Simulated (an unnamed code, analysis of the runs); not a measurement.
# linear Ge chain: one bond drawn out, part 2 of 3

Wanted: the passage from contact to tunnelling in a linear Ge chain.

unnamed code; DFT PBE, plane waves, PAW; relaxation of a chain's period (the session's first sound run).

So far, conductance of the junction (G₀): step 4 (transmission, stretch of the bond -0.2 Å) 2.93; step 5 (stretch of the bond 0.3 Å) 2.82.

## 6. Landauer integrals

This step: Landauer integrals over the computed T(E), interpolated linearly between its energies (analysis of the runs above).

Conductance and thermopower are moments of T(E) over the thermal window; sliding the window along E stands for a gate that leaves T(E) rigid.

Numbers from this step:

```
conductance at 300 K, interpolated from T(E) : 2.816 G₀
thermopower at 300 K                         : 0.2073 μV/K
Lorenz number over L0                        : 0.9975
```

T(E) held rigid; rough near sharp steps of T(E). Conductance at 300 K against shift of the leads' level:

```
shift of the leads' level (eV)  conductance at 300 K (G₀)
                          -1.6                      0.923
                          -1.4                      0.925
                          -1.2                      0.934
                          -1.0                       1.68
                          -0.8                       2.33
                          -0.6                       2.50
                          -0.4                       2.66
                          -0.2                       2.79
                           0.0                       2.82
                           0.2                       2.78
                           0.4                       2.73
                           0.6                       2.70
                           0.8                       2.69
                           1.0                       2.68
                           1.2                       2.67
                           1.4                       2.66
                           1.6                       2.65
```

T(E) held rigid; rough near sharp steps of T(E). Thermopower at 300 K against shift of the leads' level:

```
shift of the leads' level (eV)  thermopower at 300 K (μV/K)
                         -1.65                      -0.0977
                         -1.55                      -0.0882
                         -1.40                      -0.0791
                         -1.30                       -0.193
                         -1.20                        -3.45
                         -1.10                        -29.9
                         -0.95                        -15.7
                         -0.85                        -8.28
                         -0.75                        -3.14
                         -0.65                        -1.84
                         -0.50                        -2.41
                         -0.40                        -2.36
                         -0.30                        -1.75
                         -0.15                       -0.601
                         -0.05                      -0.0170
                          0.05                        0.389
                          0.15                        0.622
                          0.30                        0.664
                          0.40                        0.542
                          0.50                        0.378
                          0.65                        0.181
                          0.75                        0.121
                          0.85                        0.115
                          0.95                        0.141
                          1.10                        0.186
                          1.20                        0.190
                          1.30                        0.159
                          1.40                       0.0953
                          1.55                      -0.0420
                          1.65                       -0.138
```

The two levels move by half the bias each and T(E) is held rigid. The current from the zero-bias T(E) by bias:

```
bias (V)  current from the zero-bias T(E) (μA)
   0.000                                     0
   0.100                                  21.8
   0.200                                  43.6
   0.300                                  65.3
   0.400                                  87.0
   0.500                                   108
   0.600                                   130
   0.700                                   151
   0.800                                   172
   0.900                                   193
   1.000                                   213
   1.100                                   234
   1.200                                   254
   1.300                                   274
   1.400                                   294
   1.500                                   314
   1.600                                   333
   1.700                                   353
   1.800                                   371
   1.900                                   390
   2.000                                   407
```

By hand, Mott's formula: S = −(π²k²T/3e) d ln T/dE, and π²k²T/3e = 7.33 μV/K × eV at 300 K. The computed T is 2.82 at -0.075 eV and 2.81 at +0.065 eV, so d ln T/dE ≈ -0.0275 per eV and S ≈ 0.201 μV/K, against 0.207 from the integrals.

The thermopower is 0.207 μV/K. The Lorenz ratio is 1.00, where the Wiedemann-Franz law gives 1. Moving the level by up to 0.1 eV either way gives -0.29 to 0.53 μV/K.

## 7. Transmission between the leads, stretch of the bond 0.7 Å

This step: DFT PBE, plane waves, PAW; transmission of a junction in a chain (unnamed code).

The bond is now opened by 0.7 Å, the other bonds kept.

The cell differs from the one that the last finished run ended in (c 30.926 → 31.326 Å).

input.yaml reads:

```yaml
crystal:
  lattice:
    - [7.5, 0.0, 0.0]
    - [0.0, 7.5, 0.0]
    - [0.0, 0.0, 31.3259060491]
  atoms:
    - { symbol: Ge, position: [0.5, 0.5, 0.0] }
    - { symbol: Ge, position: [0.5, 0.5, 0.075204175] }
    - { symbol: Ge, position: [0.5, 0.5, 0.15040835] }
    - { symbol: Ge, position: [0.5, 0.5, 0.225612526] }
    - { symbol: Ge, position: [0.5, 0.5, 0.300816701] }
    - { symbol: Ge, position: [0.5, 0.5, 0.376020876] }
    - { symbol: Ge, position: [0.5, 0.5, 0.473570774] }
    - { symbol: Ge, position: [0.5, 0.5, 0.548774949] }
    - { symbol: Ge, position: [0.5, 0.5, 0.623979124] }
    - { symbol: Ge, position: [0.5, 0.5, 0.699183299] }
    - { symbol: Ge, position: [0.5, 0.5, 0.774387474] }
    - { symbol: Ge, position: [0.5, 0.5, 0.84959165] }
    - { symbol: Ge, position: [0.5, 0.5, 0.924795825] }
kpoints:
  mp_grid: { grid: [1, 1, 4] }
scf:
  occupations: { method: fermi_dirac, width: 0.05 }
hamiltonian:
  xc: pbe
output:
  transmission:
    e_range: [-2, 2]
    de: 0.035
    kmesh: [1, 1]
    reduced_basis: true
    leads: [[12, 0]]
  dos: { projected: true, e_range: [-4, 3] }
  write_potential: true
  write_density: true
  volumetric_format: npy
```

Started as:

```sh
$ dft run input.yaml --threads 4 --pin off --max-ram 8192MiB --backend cpu --events-out ev --progress --plain --runs-dir out
```

Run time: 23 s. Hardware: 4 threads of Intel Xeon Platinum 8488C (Sapphire Rapids), shared host; peak memory 3 GiB; 86 s of CPU time.

The conductance is 2.07 G₀, with 3 channels a spin open in the lead. The conductance is 0.74 times that of the last run that gave one. The lead's Hamiltonian steps by 74.1 meV, which the program calls too much for a lead.

## 8. Transmission between the leads, stretch of the bond 1.2 Å

The bond is now opened by 1.2 Å, the other bonds kept.

The cell differs from the one that the last finished run ended in (c 31.326 → 31.826 Å).

input.yaml, the sections that differ from step 7:

```yaml
crystal:
  lattice:
    - [7.5, 0.0, 0.0]
    - [0.0, 7.5, 0.0]
    - [0.0, 0.0, 31.8259060491]
  atoms:
    - { symbol: Ge, position: [0.5, 0.5, 0.0] }
    - { symbol: Ge, position: [0.5, 0.5, 0.074022682] }
    - { symbol: Ge, position: [0.5, 0.5, 0.148045364] }
    - { symbol: Ge, position: [0.5, 0.5, 0.222068046] }
    - { symbol: Ge, position: [0.5, 0.5, 0.296090729] }
    - { symbol: Ge, position: [0.5, 0.5, 0.370113411] }
    - { symbol: Ge, position: [0.5, 0.5, 0.481841225] }
    - { symbol: Ge, position: [0.5, 0.5, 0.555863907] }
    - { symbol: Ge, position: [0.5, 0.5, 0.629886589] }
    - { symbol: Ge, position: [0.5, 0.5, 0.703909271] }
    - { symbol: Ge, position: [0.5, 0.5, 0.777931954] }
    - { symbol: Ge, position: [0.5, 0.5, 0.851954636] }
    - { symbol: Ge, position: [0.5, 0.5, 0.925977318] }
# kpoints, scf, hamiltonian, output: as in step 7
```

Elapsed: 24 s, on 4 threads; peak memory 3.1 GiB.

The transmission, one spin by energy, zero at the Fermi level:

energy (eV), transmission, one spin and a bar from the least value:
```
   -2.000      0.263 
   -1.895      0.270 
   -1.790      0.276 #
   -1.685      0.282 #
   -1.615      0.285 #
   -1.510      0.291 #
   -1.405      0.297 #
   -1.300      0.303 ##
   -1.195      0.309 ##
   -1.090      0.315 ##
   -0.985      0.347 ###
   -0.915      0.369 ####
   -0.810      0.434 #######
   -0.705      0.482 #########
   -0.600      0.503 ##########
   -0.495      0.538 ###########
   -0.390      0.610 ##############
   -0.285      0.731 ###################
   -0.215      0.829 #######################
   -0.110      0.954 ############################
   -0.005      0.991 ##############################
    0.100      0.948 ############################
    0.205      0.879 #########################
    0.310      0.821 #######################
    0.415      0.785 ######################
    0.485      0.772 #####################
    0.590      0.765 #####################
    0.695      0.767 #####################
    0.800      0.773 #####################
    0.905      0.778 #####################
    1.010      0.780 #####################
    1.115      0.779 #####################
    1.185      0.777 #####################
    1.290      0.776 #####################
    1.395      0.776 #####################
    1.500      0.782 #####################
    1.605      0.793 ######################
    1.710      0.811 #######################
    1.815      0.835 ########################
    1.885      0.853 ########################
```

The conductance is 0.983 G₀, with 3 channels a spin open in the lead. The conductance is 0.47 times that of the last run that gave one. The lead's Hamiltonian steps by 104.7 meV, which the program calls too much for a lead. The largest term of the program's error estimate is 6 %.

## 9. The open system, stretch of the bond 1.8 Å

The bond is now opened by 1.8 Å, the other bonds kept.

The cell differs from the one that the last finished run ended in (c 31.826 → 32.426 Å).

input.yaml reads:

```yaml
crystal:
  lattice:
    - [7.5, 0.0, 0.0]
    - [0.0, 7.5, 0.0]
    - [0.0, 0.0, 32.4259060491]
  atoms:
    - { symbol: Ge, position: [0.5, 0.5, 0.0] }
    - { symbol: Ge, position: [0.5, 0.5, 0.072652987] }
    - { symbol: Ge, position: [0.5, 0.5, 0.145305974] }
    - { symbol: Ge, position: [0.5, 0.5, 0.217958961] }
    - { symbol: Ge, position: [0.5, 0.5, 0.290611948] }
    - { symbol: Ge, position: [0.5, 0.5, 0.363264934] }
    - { symbol: Ge, position: [0.5, 0.5, 0.491429092] }
    - { symbol: Ge, position: [0.5, 0.5, 0.564082079] }
    - { symbol: Ge, position: [0.5, 0.5, 0.636735066] }
    - { symbol: Ge, position: [0.5, 0.5, 0.709388052] }
    - { symbol: Ge, position: [0.5, 0.5, 0.782041039] }
    - { symbol: Ge, position: [0.5, 0.5, 0.854694026] }
    - { symbol: Ge, position: [0.5, 0.5, 0.927347013] }
kpoints:
  mp_grid: { grid: [1, 1, 4] }
scf:
  occupations: { method: fermi_dirac, width: 0.05 }
hamiltonian:
  xc: pbe
output:
  transmission:
    e_range: [-2, 2]
    de: 0.035
    kmesh: [1, 1]
    reduced_basis: true
    leads: [[12, 0]]
  dos: { projected: true, e_range: [-4, 3] }
  write_potential: true
  write_density: true
  volumetric_format: npy
  elf: true
```

The job ended after 25 s (4 threads; peak memory 3.1 GiB; 91 s of CPU time).

The conductance is 0.286 G₀, with 3 channels a spin open in the lead. The conductance is 0.29 times that of the last run that gave one. The lead's Hamiltonian steps by 114.1 meV, which the program calls too much for a lead. The largest term of the program's error estimate is 7 %.

## 10. Landauer integrals

This step: Landauer integrals over the computed T(E), interpolated linearly between its energies (analysis of the runs above).

This step gave:

- conductance at 300 K, interpolated from T(E): 0.2856 G₀
- thermopower at 300 K: -0.6434 μV/K
- Lorenz number over L0: 0.9739

T(E) held rigid; rough near sharp steps of T(E). Table of conductance at 300 K by shift of the leads' level:

```
shift of the leads' level (eV)  conductance at 300 K (G₀)
                         -1.65                     0.0768
                         -1.55                     0.0796
                         -1.45                     0.0825
                         -1.40                     0.0840
                         -1.30                     0.0871
                         -1.20                     0.0903
                         -1.10                     0.0942
                         -1.05                     0.0973
                         -0.95                      0.105
                         -0.85                      0.116
                         -0.75                      0.130
                         -0.65                      0.139
                         -0.60                      0.143
                         -0.50                      0.153
                         -0.40                      0.170
                         -0.30                      0.198
                         -0.20                      0.237
                         -0.15                      0.256
                         -0.05                      0.282
                          0.05                      0.284
                          0.15                      0.272
                          0.20                      0.265
                          0.30                      0.254
                          0.40                      0.248
                          0.50                      0.247
                          0.60                      0.250
                          0.65                      0.252
                          0.75                      0.258
                          0.85                      0.264
                          0.95                      0.270
                          1.05                      0.275
                          1.10                      0.278
                          1.20                      0.282
                          1.30                      0.287
                          1.40                      0.293
                          1.45                      0.297
                          1.55                      0.305
                          1.65                      0.316
```

T(E) held rigid; rough near sharp steps of T(E). Table of thermopower at 300 K by shift of the leads' level:

```
shift of the leads' level (eV)  thermopower at 300 K (μV/K)
                         -1.65                        -2.63
                         -1.55                        -2.61
                         -1.45                        -2.61
                         -1.40                        -2.62
                         -1.30                        -2.66
                         -1.20                        -2.76
                         -1.10                        -3.97
                         -1.05                        -5.50
                         -0.95                        -6.09
                         -0.85                        -8.47
                         -0.75                        -6.41
                         -0.65                        -4.08
                         -0.60                        -4.20
                         -0.50                        -6.34
                         -0.40                        -9.70
                         -0.30                        -12.6
                         -0.20                        -12.0
                         -0.15                        -9.98
                         -0.05                        -3.71
                          0.05                         1.72
                          0.15                         3.79
                          0.20                         3.71
                          0.30                         2.47
                          0.40                        0.895
                          0.50                       -0.380
                          0.60                        -1.22
                          0.65                        -1.47
                          0.75                        -1.71
                          0.85                        -1.67
                          0.95                        -1.48
                          1.05                        -1.29
                          1.10                        -1.23
                          1.20                        -1.23
                          1.30                        -1.39
                          1.40                        -1.69
                          1.45                        -1.87
                          1.55                        -2.28
                          1.65                        -2.71
```

The two levels move by half the bias each and T(E) is held rigid. The current from the zero-bias T(E) by bias:

```
bias (V)  current from the zero-bias T(E) (μA)
   0.000                                     0
   0.100                                  2.21
   0.200                                  4.37
   0.300                                  6.46
   0.400                                  8.45
   0.500                                  10.3
   0.600                                  12.1
   0.700                                  13.9
   0.800                                  15.5
   0.900                                  17.1
   1.000                                  18.7
   1.100                                  20.2
   1.200                                  21.7
   1.300                                  23.2
   1.400                                  24.8
   1.500                                  26.3
   1.600                                  27.8
   1.700                                  29.2
   1.800                                  30.7
   1.900                                  32.2
   2.000                                  33.6
```

The thermopower is -0.643 μV/K. The Lorenz ratio is 0.97, where the Wiedemann-Franz law gives 1. Moving the level by up to 0.1 eV either way gives -7.0 to 3.2 μV/K.

## 11. Transmission, stretch of the bond 2.5 Å

This step: DFT PBE, plane waves, PAW; transmission of a junction in a chain (unnamed code).

The bond is now opened by 2.5 Å, the other bonds kept.

The cell differs from the one that the last finished run ended in (c 32.426 → 33.126 Å).

input.yaml reads:

```yaml
crystal:
  lattice:
    - [7.5, 0.0, 0.0]
    - [0.0, 7.5, 0.0]
    - [0.0, 0.0, 33.1259060491]
  atoms:
    - { symbol: Ge, position: [0.5, 0.5, 0.0] }
    - { symbol: Ge, position: [0.5, 0.5, 0.07111772] }
    - { symbol: Ge, position: [0.5, 0.5, 0.142235441] }
    - { symbol: Ge, position: [0.5, 0.5, 0.213353161] }
    - { symbol: Ge, position: [0.5, 0.5, 0.284470882] }
    - { symbol: Ge, position: [0.5, 0.5, 0.355588602] }
    - { symbol: Ge, position: [0.5, 0.5, 0.502175957] }
    - { symbol: Ge, position: [0.5, 0.5, 0.573293677] }
    - { symbol: Ge, position: [0.5, 0.5, 0.644411398] }
    - { symbol: Ge, position: [0.5, 0.5, 0.715529118] }
    - { symbol: Ge, position: [0.5, 0.5, 0.786646839] }
    - { symbol: Ge, position: [0.5, 0.5, 0.857764559] }
    - { symbol: Ge, position: [0.5, 0.5, 0.92888228] }
kpoints:
  mp_grid: { grid: [1, 1, 4] }
scf:
  occupations: { method: fermi_dirac, width: 0.05 }
hamiltonian:
  xc: pbe
output:
  transmission:
    e_range: [-2, 2]
    de: 0.035
    kmesh: [1, 1]
    reduced_basis: true
    leads: [[12, 0]]
  dos: { projected: true, e_range: [-4, 3] }
  write_potential: true
  write_density: true
  volumetric_format: npy
```

It took 25 s on 4 threads; peak memory 3.2 GiB.

The transmission, one spin by energy, zero at the Fermi level:

```
energy (eV)  transmission, one spin
      -2.00                  0.0115
      -1.90                  0.0122
      -1.79                  0.0129
      -1.69                  0.0137
      -1.58                  0.0145
      -1.48                  0.0153
      -1.37                  0.0162
      -1.23                  0.0175
      -1.12                  0.0185
      -1.02                  0.0203
      -0.92                  0.0218
      -0.81                  0.0247
      -0.70                  0.0273
      -0.60                  0.0292
      -0.49                  0.0317
      -0.39                  0.0355
      -0.28                  0.0415
      -0.18                  0.0497
      -0.07                  0.0570
      -0.01                  0.0594
       0.07                  0.0598
       0.17                  0.0587
       0.28                  0.0581
       0.38                  0.0586
       0.48                  0.0601
       0.59                  0.0626
       0.69                  0.0655
       0.80                  0.0689
       0.91                  0.0723
       1.01                  0.0759
       1.11                  0.0795
       1.22                  0.0833
       1.36                  0.0889
       1.47                  0.0939
       1.57                  0.0996
       1.68                   0.106
       1.78                   0.114
       1.89                   0.123
       1.99                   0.133
```

The conductance is 0.0590 G₀, with 3 channels a spin open in the lead. The conductance is 0.21 times that of the last run that gave one. The lead's Hamiltonian steps by 116.3 meV, which the program calls too much for a lead. The largest term of the program's error estimate is 8 %.

[end of part 2 of 3]

[Logs are printed without paths, hosts, clocks, repeated set-up lines and the standing remarks that a program may print on its own settings, such as how far it seeks lower states.]

[Hosts, paths, dates, database ids (printed as entryN), source tags and the programs' standing remarks are cut or masked in the printed files.]
